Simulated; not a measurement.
# Calculated records

**BiBr3 bilayer (AB) in a perpendicular field**

The cell holds 16 atoms: 12 Br and 4 Bi. Its edges and angles: a = 7.158 Å, b = 7.158 Å, c = 27.757 Å, α = 90.0°, β = 90.0°, γ = 120.0°. Regions: layer 1: BiBr3, 8 atoms (6 Br and 2 Bi); layer 2: BiBr3, 8 atoms (6 Br and 2 Bi). Vacuum lies along c.

```
method                                        : plane-wave DFT, PBE-D3(BJ), built-in PAW (and 2 further levels or steps)
program                                       : unnamed code
settings of one run                           : cutoff 420 eV, 12×12×1 k-mesh, Fermi-Dirac occupations, smearing width 0.05 eV, 2 layers, stack BiBr3 bilayer (AB), PAW set soft 2
cost                                          : 11 runs, 37 min in all on 4 threads of Arm Neoverse V1, shared host (the runs of this entry)
notes                                         : The program’s warnings: xc potential rough in thin density. Semilocal functionals give gaps that are too small, and excitons are not included. Spin-orbit coupling is left out, which matters for the bands of elements this heavy.
gap without field                             : 2.86 eV
ionisation energy, upper face                 : 7.10 eV
electron affinity, upper face                 : 4.24 eV
equivalent conductor thickness, atoms held    : 9.74 Å
equivalent conductor thickness, atoms relaxed : 10.3 Å
```

The induced dipole equals that of a perfect conductor 9.74 Å thick, while the outer atoms lie 9.76 Å apart; an out-of-plane ε follows only once a thickness t is chosen, by 1 − 1/ε = 9.74 Å / t. The gap goes from 2.86 eV to 2.56 eV at -0.25 V/Å. In a field the lowest empty level of a wide-gap layer can be a state in the vacuum, whose place depends on the cell.

[Logs are printed without paths, hosts, clocks, repeated set-up lines and the standing remarks that a program may print on its own settings, such as how far it seeks lower states.]

[Hosts, paths, dates, database ids (printed as entryN), source tags and the programs' standing remarks are cut or masked in the printed files.]

[Maps of the electrostatic potential energy from the program leave out the sawtooth potential of an applied field or a dipole correction, so their vacuum need not be flat; planar profiles and work functions include it.]
